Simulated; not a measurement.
# H on Ta(100): change of the work function, part 2 of 4

How does H on the hollow site change the work function of Ta(100) as the layer fills?

Plane-wave DFT, RPBE, built-in PAW (the session's first sound run).

So far, work function, upper face (eV): step 2 (the clean slab) 3.65.

## (3) The covered slab, k-mesh 5×5×1, coverage 0.25 ML

System of this step: Ta20H (H/Ta(100)). The cell holds 21 atoms: 20 Ta and 1 H. Its edges and angles: a = 6.620 Å, b = 6.620 Å, c = 25.026 Å, α = 90.0°, β = 90.0°, γ = 90.0°. Vacuum lies along c.

The clean slab as it ended is repeated in the plane and the adsorbate is set on one face; the cell's size fixes the coverage, and the k-mesh shrinks with it to keep the sampling density about even. Adsorbate and upper layers relax, since the dipole depends on the height.

input.yaml reads:

```yaml
crystal:
  lattice:
    - [6.62, 0.0, 0.0]
    - [0.0, 6.62, 0.0]
    - [0.0, 0.0, 25.0264595548]
  atoms:
    - { symbol: Ta, position: [0.0, 0.0, 0.3596193852] }
    - { symbol: Ta, position: [0.25, 0.25, 0.4257493944] }
    - { symbol: Ta, position: [0.0, 0.0, 0.4933308513] }
    - { symbol: Ta, position: [0.25, 0.25, 0.5616201503] }
    - { symbol: Ta, position: [0.0, 0.0, 0.62040176] }
    - { symbol: Ta, position: [0.0, 0.5, 0.3596193852] }
    - { symbol: Ta, position: [0.25, 0.75, 0.4257493944] }
    - { symbol: Ta, position: [0.0, 0.5, 0.4933308513] }
    - { symbol: Ta, position: [0.25, 0.75, 0.5616201503] }
    - { symbol: Ta, position: [0.0, 0.5, 0.62040176] }
    - { symbol: Ta, position: [0.5, 0.0, 0.3596193852] }
    - { symbol: Ta, position: [0.75, 0.25, 0.4257493944] }
    - { symbol: Ta, position: [0.5, 0.0, 0.4933308513] }
    - { symbol: Ta, position: [0.75, 0.25, 0.5616201503] }
    - { symbol: Ta, position: [0.5, 0.0, 0.62040176] }
    - { symbol: Ta, position: [0.5, 0.5, 0.3596193852] }
    - { symbol: Ta, position: [0.75, 0.75, 0.4257493944] }
    - { symbol: Ta, position: [0.5, 0.5, 0.4933308513] }
    - { symbol: Ta, position: [0.75, 0.75, 0.5616201503] }
    - { symbol: Ta, position: [0.5, 0.5, 0.62040176] }
    - { symbol: H, position: [0.25, 0.25, 0.6403806148] }
kpoints:
  mp_grid: { grid: [5, 5, 1] }
hamiltonian:
  xc: rpbe
scf:
  occupations: { method: fermi_dirac, width: 0.1 }
  convergence: { dr2_threshold: 1.0e-08 }
efield:
  axis: 3
  dipole_correction: true
  ramp_position: 0.97
  ramp_width: 0.06
relax:
  f_tol: 0.02
  max_steps: 60
  constraints: [{ sites: [0, 1, 5, 6, 10, 11, 15, 16] }]
output:
  bader: true
  dos: { projected: true, e_range: [-8, 4] }
  write_potential: true
  write_density: true
  volumetric_format: npy
  elf: true
```

On the command line:

```sh
dft run input.yaml --threads 4 --pin off --max-ram 12288MiB --backend cpu --events-out ev --progress --plain --runs-dir out
```

Numbers of over 12 decimals in the logs are rounded to 6 here.

Log:

```text
[...]
Crystal: 21 atoms, lattice volume = 1096.770 Å³
Basis set: ecut = 420 eV, 21419 PW (Γ), exchange–correlation on 90×90×360 points (8 copies of the dense FFT grid, shifted against one another)
Bands: 157, of which v1, the nominal top of the filled ones, is band 131 counted from 1 (130 counted from 0)
Symmetry: 8 space group operations
[...]
k-points: 6 of 25
[...]
SCF iter   1: F=—  HF=-198899.725204 eV  |F-HF|=—  |Δ(HF+E_count)|=         —  Δρ=8.71e-3  dr2=1.39e1  ethr=1.77e-3  p=-0.015 e·Å  D=-2.48e-3 V/Å  ΔV_dip=0.06 eV  dr2_dipole=1.30e0  V_vac-E_F(+/−)=3.98/3.91 eV  ⟨swp⟩=14.3  Hψ=5020  notcnv=0
[...]
SCF iter  10: F=-198899.244682 eV  HF=-198899.244682 eV  |F-HF|=4.13e-9  |Δ(HF+E_count)|=   3.36e-8  Δρ=5.13e-7  dr2=7.46e-9  ethr=3.83e-12  p=0.048 e·Å  D=7.99e-3 V/Å  ΔV_dip=-0.20 eV  dr2_dipole=6.57e-10  V_vac-E_F(+/−)=3.64/3.84 eV  ⟨swp⟩=21.3  Hψ=7364  notcnv=0
SCF 1 converged in 10 iterations: F = -198899.244682 eV  dr2 = 7.46e-9
[...]
relax step   1: F+E_penalty+E_count = -198899.24468156 eV  Δ(F+E_penalty+E_count) = +0.000e0 eV  max|allowed force component| = 1.169e-1 eV/Å  Δτ_max = 0.0000 Å  (10 SCF iters, accepted)
[...]
iter 1 solved again at ethr=3.12e-4 eV; its pass at ethr=3.10e-3 eV (dr2=8.15e-1 eV) is discarded
[...]
SCF iter   9: F=-198899.239804 eV  HF=-198899.239804 eV  |F-HF|=1.60e-9  |Δ(HF+E_count)|=   4.73e-8  Δρ=5.19e-7  dr2=7.11e-9  ethr=3.83e-12  p=0.049 e·Å  D=8.05e-3 V/Å  ΔV_dip=-0.20 eV  dr2_dipole=5.48e-14  V_vac-E_F(+/−)=3.62/3.83 eV  ⟨swp⟩=14.5  Hψ=7487  notcnv=0
SCF 2 converged in 9 iterations: F = -198899.239804 eV  dr2 = 7.11e-9
[...]
relax step   2: F+E_penalty+E_count = -198899.23980434 eV  Δ(F+E_penalty+E_count) = +4.877e-3 eV  max|allowed force component| = 2.496e-1 eV/Å  Δτ_max = 0.0964 Å  (9 SCF iters, rejected (line search))
SCF iter   1: F=—  HF=-198899.282375 eV  |F-HF|=—  |Δ(HF+E_count)|=         —  Δρ=2.22e-3  dr2=2.03e-1  ethr=6.53e-4  p=0.049 e·Å  D=8.05e-3 V/Å  ΔV_dip=-0.20 eV  dr2_dipole=4.68e-3  V_vac-E_F(+/−)=3.62/3.82 eV  ⟨swp⟩=3.5  Hψ=1673  notcnv=0
[...]
SCF iter   9: F=-198899.264362 eV  HF=-198899.264362 eV  |F-HF|=3.49e-10  |Δ(HF+E_count)|=   7.13e-9  Δρ=2.86e-7  dr2=2.18e-9  ethr=3.83e-12  p=0.050 e·Å  D=8.30e-3 V/Å  ΔV_dip=-0.21 eV  dr2_dipole=7.95e-11  V_vac-E_F(+/−)=3.63/3.83 eV  ⟨swp⟩=13.2  Hψ=7291  notcnv=0
SCF 3 converged in 9 iterations: F = -198899.264362 eV  dr2 = 2.18e-9
relax step   3: F+E_penalty+E_count = -198899.26436184 eV  Δ(F+E_penalty+E_count) = -1.968e-2 eV  max|allowed force component| = 1.495e-2 eV/Å  Δτ_max = 0.0463 Å  (9 SCF iters, accepted)
NSCF: frozen V_eff on 6 k-points
[...]
SCF converged after 9 iterations
Free energy (F): -198899.264362 eV
[...]
Internal energy: -198898.629447 eV  (E = F + TS)
E sigma→0 (E₀):  -198898.946905 eV
Entropy (-TS):   -0.634914 eV (-30.234 meV/atom)
Fermi energy:    3.936783 eV
Dipole field:    D = 0.008304 V/Å  (p = 0.050332 e·Å, saw-weighted, corrected)
Work function:   Φ+ = 3.6258 eV   Φ− = 3.8336 eV
[...]
--- Forces (eV/Å), atoms counted from 1 ---
  atom   1  Ta    -0.00508875    -0.00508875     1.20028705
  atom   2  Ta    -0.00000000     0.00000000    -1.20202433
  atom   3  Ta    -0.01494862    -0.01494862     0.00148285
  atom   4  Ta    -0.00000000     0.00000000     0.00427930
  atom   5  Ta    -0.00582958    -0.00582958    -0.00859010
  atom   6  Ta    -0.00508875     0.00508875     1.20028705
  atom   7  Ta     0.00000000     0.00000000    -1.21309365
  atom   8  Ta    -0.01494862     0.01494862     0.00148285
  atom   9  Ta    -0.00000000     0.00000000     0.00938771
  atom  10  Ta    -0.00582958     0.00582958    -0.00859010
  atom  11  Ta     0.00508875    -0.00508875     1.20028705
  atom  12  Ta    -0.00000000     0.00000000    -1.21309365
  atom  13  Ta     0.01494862    -0.01494862     0.00148285
  atom  14  Ta     0.00000000     0.00000000     0.00938771
  atom  15  Ta     0.00582958    -0.00582958    -0.00859010
  atom  16  Ta     0.00508875     0.00508875     1.20028705
  atom  17  Ta     0.00000000     0.00000000    -1.16819373
  atom  18  Ta     0.01494862     0.01494862     0.00148285
  atom  19  Ta    -0.00000000     0.00000000     0.00436758
  atom  20  Ta     0.00582958     0.00582958    -0.00859010
  atom  21  H      0.00000000     0.00000000    -0.00374501
  max |Σ_I F_I| component: 8.82e-6 eV/Å
--- Band table (eV; the first three rows and the last of 6) ---
  k-point 0: bands = [... 127 lower, 3.8343, 3.9003, 4.1719, 4.3821, 4.3821, 4.4025, 4.5507, 4.5507, ... 22 higher]
  k-point 1: bands = [... 127 lower, 3.8008, 3.8640, 4.0077, 4.1608, 4.1788, 4.2059, 4.3690, 4.4387, ... 22 higher]
  k-point 2: bands = [... 127 lower, 3.7135, 3.7392, 3.7733, 4.0194, 4.0471, 4.0807, 4.1780, 4.2373, ... 22 higher]
  k-point 5: bands = [... 127 lower, 3.1339, 3.1686, 3.2439, 3.4280, 3.5900, 4.2168, 4.2689, 4.2964, ... 22 higher]
--- Relaxed structure (3 steps of the walk, 2 accepted, 0 SCFs on fresh bases) ---
  F+E_penalty+E_count = -198899.26436184 eV   max|allowed force component| = 1.495e-2 eV/Å
  atoms:
    - { symbol: Ta, position: [0.0, 0.0, 0.359619] }
    - { symbol: Ta, position: [0.250000, 0.250000, 0.4257493944] }
    - { symbol: Ta, position: [0.00124463, 0.00124463, 0.492975] }
    - { symbol: Ta, position: [0.250000, 0.250000, 0.563000] }
    - { symbol: Ta, position: [-0.00473814, -0.00473814, 0.620312] }
    - { symbol: Ta, position: [0.0, 0.500000, 0.359619] }
    - { symbol: Ta, position: [0.250000, 0.750000, 0.4257493944] }
    - { symbol: Ta, position: [0.00124463, 0.498755, 0.492975] }
    - { symbol: Ta, position: [0.250000, 0.750000, 0.561756] }
    - { symbol: Ta, position: [-0.00473814, 0.504738, 0.620312] }
    - { symbol: Ta, position: [0.500000, 0.0, 0.359619] }
    - { symbol: Ta, position: [0.750000, 0.250000, 0.4257493944] }
    - { symbol: Ta, position: [0.498755, 0.00124463, 0.492975] }
    - { symbol: Ta, position: [0.750000, 0.250000, 0.561756] }
    - { symbol: Ta, position: [0.504738, -0.00473814, 0.620312] }
    - { symbol: Ta, position: [0.500000, 0.500000, 0.359619] }
    - { symbol: Ta, position: [0.750000, 0.750000, 0.4257493944] }
    - { symbol: Ta, position: [0.498755, 0.498755, 0.492975] }
    - { symbol: Ta, position: [0.750000, 0.750000, 0.559831] }
    - { symbol: Ta, position: [0.504738, 0.504738, 0.620312] }
    - { symbol: H, position: [0.250000, 0.250000, 0.642232] }
--- Bader charges: 21 sites ---
  site symbol  charge [e]  shift [e]
     0     Ta     -0.1367     0.0000
     1     Ta      0.0557     0.0000
     2     Ta      0.1626     0.0000
     3     Ta      0.2066     0.0008
     4     Ta     -0.0258     0.0000
     5     Ta     -0.1368     0.0000
     6     Ta      0.0646     0.0000
     7     Ta      0.1626     0.0000
     8     Ta      0.0454     0.0000
     9     Ta     -0.0258     0.0000
    10     Ta     -0.1367     0.0000
    11     Ta      0.0646     0.0000
    12     Ta      0.1626     0.0000
    13     Ta      0.0454     0.0000
    14     Ta     -0.0258     0.0000
    15     Ta     -0.1368     0.0000
    16     Ta      0.0679     0.0000
    17     Ta      0.1626     0.0000
    18     Ta      0.0142     0.0000
    19     Ta     -0.0258     0.0000
    20      H     -0.5645     0.0008
  estimated error of the sums over rays = 9.6e-4 e
```

It took 2.6 min on 4 threads of Arm Neoverse V2, shared host; peak memory 3.7 GiB.

Step by step:

```csv
step,energy less that of the first step (eV),largest force component (eV/Å)
1,0.0000,0.1169
2,0.0049,0.2496
3,-0.0197,0.0149
```

Relaxation step 2 was tried and not accepted.

The run keeps the 8 symmetry operations that it works with, so distortions that break them were not tested.

The atoms that moved most (Å):

```csv
atom,dx,dy,dz,length
H21,0.000,0.000,0.046,0.046
Ta19,0.000,0.000,-0.045,0.045
Ta20,0.031,0.031,-0.002,0.044
Ta15,0.031,-0.031,-0.002,0.044
Ta10,-0.031,0.031,-0.002,0.044
Ta5,-0.031,-0.031,-0.002,0.044
Ta4,0.000,0.000,0.035,0.035
Ta3,0.008,0.008,-0.009,0.015
```

Final coordinates:

```xyz
21
Lattice="6.6200 0.0000 0.0000 0.0000 6.6200 0.0000 0.0000 0.0000 25.0265" Properties=species:S:1:pos:R:3
Ta    0.0000    0.0000    9.0000
Ta    1.6550    1.6550   10.6550
Ta    0.0082    0.0082   12.3374
Ta    1.6550    1.6550   14.0899
Ta   -0.0314   -0.0314   15.5242
Ta    0.0000    3.3100    9.0000
Ta    1.6550    4.9650   10.6550
Ta    0.0082    3.3018   12.3374
Ta    1.6550    4.9650   14.0588
Ta   -0.0314    3.3414   15.5242
Ta    3.3100    0.0000    9.0000
Ta    4.9650    1.6550   10.6550
Ta    3.3018    0.0082   12.3374
Ta    4.9650    1.6550   14.0588
Ta    3.3414   -0.0314   15.5242
Ta    3.3100    3.3100    9.0000
Ta    4.9650    4.9650   10.6550
Ta    3.3018    3.3018   12.3374
Ta    4.9650    4.9650   14.0106
Ta    3.3414    3.3414   15.5242
H     1.6550    1.6550   16.0728
```

Numbers from this step:

```yaml
energy_at_zero_smearing: -198898.9469 eV
work_function_upper_face: 3.626 eV
work_function_lower_face: 3.834 eV
dipole_along_the_normal: 0.05033 e·Å
step_between_the_vacuum_levels: -0.2078 eV
```

Running mean over 1.655 Å of the planar mean; the ramp of the sawtooth is left out. The electron's electrostatic potential energy less the Fermi level by z:

```csv
z (Å),electron's electrostatic potential energy less the Fermi level (eV)
3.5,3.83
4.0,3.83
4.5,3.83
5.0,3.82
5.5,3.79
6.0,3.70
6.5,3.47
7.0,2.84
7.5,1.10
8.0,-2.73
8.5,-7.35
9.0,-9.86
9.5,-10.3
10.0,-10.2
10.5,-10.1
11.0,-10.0
11.5,-9.96
12.0,-10.0
12.5,-9.95
13.0,-9.69
13.5,-9.79
14.0,-10.5
14.5,-11.6
15.0,-11.9
15.5,-10.8
16.0,-7.92
16.5,-3.25
17.0,0.745
17.5,2.61
18.0,3.26
18.5,3.49
19.0,3.58
19.5,3.61
20.0,3.62
20.5,3.62
21.0,3.62
21.5,3.63
```

The density of states has structure finer than the step of the table below, so its rows give means over 0.25 eV, whole bins alone (the curve runs from -8 to 1.89 eV). Peaks (eV: height): -2.800: 52.2, -1.680: 49.3, -1.440: 61.0, -1.320: 53.3, -1.260: 58.7, 0.360: 49.9, 1.560: 49.0.

Density of states against energy, zero at the Fermi level; means over each step:

```csv
energy (eV),density of states (states/eV a cell)
-7.75,0.0747
-7.50,1.34
-7.25,1.48
-7.00,2.73
-6.75,1.89
-6.50,2.19
-6.25,3.96
-6.00,1.45
-5.75,1.61
-5.50,3.58
-5.25,3.18
-5.00,3.93
-4.75,6.37
-4.50,7.21
-4.25,7.86
-4.00,14.3
-3.75,16.9
-3.50,17.2
-3.25,21.0
-3.00,20.0
-2.75,21.9
-2.50,15.8
-2.25,16.0
-2.00,9.18
-1.75,25.5
-1.50,27.3
-1.25,45.5
-1.00,29.4
-0.75,25.9
-0.50,26.0
-0.25,23.3
0.00,11.1
0.25,31.6
0.50,35.6
0.75,23.7
1.00,23.1
1.25,13.5
1.50,21.9
1.75,23.3
```

Projected DOS per atom over height of the atomic layer and energy from the Fermi level. Layers: Ta4 Ta4 Ta4 Ta4 Ta4 H from below.

Values in states/eV, 22 rows by 6 columns, each cell a mean:
```
1.62 0.48 0.97 0.43 1.23 0.03
1.05 0.38 0.44 0.33 1.04 0.03
2.02 0.67 0.68 0.56 2.03 0.03
2.41 0.96 0.88 0.82 2.09 0.06
1.13 0.73 0.61 0.63 0.91 0.06
1.56 1.06 1.20 1.02 1.32 0.06
1.74 1.34 1.71 1.30 1.71 0.06
1.59 1.55 1.63 1.75 1.58 0.07
0.87 0.90 0.52 0.78 0.86 0.04
0.63 0.97 0.63 0.93 0.64 0.08
1.01 1.13 0.91 1.00 1.00 0.05
0.92 0.97 0.92 1.00 0.97 0.06
0.53 0.72 0.88 0.85 0.61 0.05
0.33 0.48 0.64 0.53 0.36 0.04
0.24 0.35 0.36 0.39 0.22 0.11
0.16 0.21 0.17 0.21 0.14 0.14
0.15 0.19 0.19 0.23 0.13 0.27
0.05 0.11 0.10 0.07 0.05 0.20
0.10 0.17 0.11 0.10 0.14 0.65
0.02 0.05 0.09 0.17 0.15 0.51
0.02 0.05 0.08 0.11 0.08 0.17
0.00 0.01 0.01 0.01 0.01 0.02
```
Columns: height of the atomic layer (Å) from 9 to 16.1 (not evenly spaced); rows upwards: energy from the Fermi level (eV) from -7.96 to 1.84.

ELF in the ca plane at fractional y = 0.250, with atoms of Ta and H within 0.2 Å of it. It is the smooth field of the valence electrons, not physical close to the nuclei.

Ten even steps from '0' (0.00 × 1e-1) to '9' (9.95 × 1e-1), each cell a mean:
```
22345542235544443234554322111000000000000000
33455422222455422222455433221000000000000000
44554246653244225664235544321000000000000000
55542265364133146356224554421100000000000000
55542264255133146246214555431100000000000000
45553256663244236665234554321100000000000000
34455323432355323432345443321000000000000000
33345531124544432123554332211000000000000000
22345653345544454345653221110000000000000000
22345542235544443234553221100000000000000000
33455422222455422222344432100000000000000000
44554246653244325664237875210000000000000000
55542265364134136456249998410000000000000000
55542264255133136236249998510000000000000000
45553256663244236665238997310000000000000000
34454323432355323443245653200000000000000000
33345531124544432113443321100000000000000000
22345653345544454345653211110000000000000000
```
Columns run along c (16.0 Å, from fractional 0.31 to 0.95 of the cell), rows up along a (6.6 Å). Atoms in or near the plane, at fractional coordinates: Ta at (0.43, 0.25), Ta at (0.56, 0.25), Ta at (0.43, 0.75), Ta at (0.56, 0.75), H at (0.64, 0.25).

Valence density in the ca plane at fractional y = 0.250, with atoms of Ta and H within 0.2 Å of it. It is the smooth field of the valence electrons, not physical close to the nuclei.

Ten steps, logarithmic in the rise over the least value, from '0' (0.0 e/Å³) to '9' (4.2 e/Å³), each cell a mean:
```
12334444444443344444443221000000000000000000
12333445554443445555443221000000000000000000
12233478986433458987533221000000000000000000
12233589997433479998533211000000000000000000
12233589998433479999633211000000000000000000
12233589997433469998533211000000000000000000
12233457765443456775433221000000000000000000
12334444444443444444443221000000000000000000
12334443344443333344443221000000000000000000
12334444444443344444443221000000000000000000
12333445554443445555443321000000000000000000
12233478986433458987544432100000000000000000
12233589997433479999656642100000000000000000
12233589998433479999656753100000000000000000
12233589997433469998545542100000000000000000
12233457765443446776444331100000000000000000
12334444444443444444443321000000000000000000
12334443344443333344443221000000000000000000
```
Columns run along c (16.0 Å, from fractional 0.31 to 0.95 of the cell), rows up along a (6.6 Å). Atoms in or near the plane, at fractional coordinates: Ta at (0.43, 0.25), Ta at (0.56, 0.25), Ta at (0.43, 0.75), Ta at (0.56, 0.75), H at (0.64, 0.25).

Electrostatic potential energy in the ca plane at fractional y = 0.250, with atoms of Ta and H within 0.2 Å of it. With pseudopotentials it is smooth inside the atoms' cores, unlike the true potential.

Values in eV, 10 rows by 16 columns, each cell a mean:
```
  6   5   1   0   5   4  -2   4   5   7   7   8   8   8   8   8
  7   5 -25 -27   4  -8 -37  -5   7   8   8   8   8   8   8   8
  8   4 -38 -41   2 -16 -52 -11   8   8   8   8   8   8   8   8
  7   5 -16 -17   4  -3 -25  -1   7   8   8   8   8   8   8   8
  5   5   4   3   5   5   3   5   5   7   7   8   8   8   8   8
  6   5   1   0   5   4  -2   3   5   7   7   8   8   8   8   8
  7   5 -25 -27   4  -7 -37  -7   0   7   7   8   8   8   8   8
  8   4 -38 -41   2 -14 -52 -14 -19   6   7   8   8   8   8   8
  7   5 -16 -17   4  -3 -25  -3   4   7   7   8   8   8   8   8
  5   5   4   3   5   5   3   4   5   6   7   8   8   8   8   8
```
Columns run along c (16.0 Å, from fractional 0.31 to 0.95 of the cell; values clipped at the 3rd and 97th percentile), rows up along a (6.6 Å). Atoms in or near the plane, at fractional coordinates: Ta at (0.43, 0.25), Ta at (0.56, 0.25), Ta at (0.43, 0.75), Ta at (0.56, 0.75), H at (0.64, 0.25).

The relaxation took 3 steps and lowered the energy by 0.020 eV; the largest force on the free atoms ends at 0.015 eV/Å.

By hand: a sheet of dipoles makes a step −p/(ε₀A) in the electron's potential. With e/ε₀ = 180.95 V·Å, p = 0.05033 e·Å and A = 43.82 Å², that is −180.95 × (0.05033) / 43.82 = -0.208 eV, and the two vacuum levels of the run differ by -0.208 eV.

The covered face has 3.63 eV, -0.02 eV against the clean one; the bare back face has moved by -0.00 eV, a measure of how thin the slab is.

[end of part 2 of 4]

[Logs are printed without paths, hosts, clocks, repeated set-up lines and the standing remarks that a program may print on its own settings, such as how far it seeks lower states.]

[Hosts, paths, dates, database ids (printed as entryN), source tags and the programs' standing remarks are cut or masked in the printed files.]

[Maps of the electrostatic potential energy from the program leave out the sawtooth potential of an applied field or a dipole correction, so their vacuum need not be flat; planar profiles and work functions include it.]

[The density of states shown here was stored with 400 of the rows of the run's finer table, so its peaks can read low, often by over a quarter, or be missed, and its means over a window can be off by a tenth or more.]
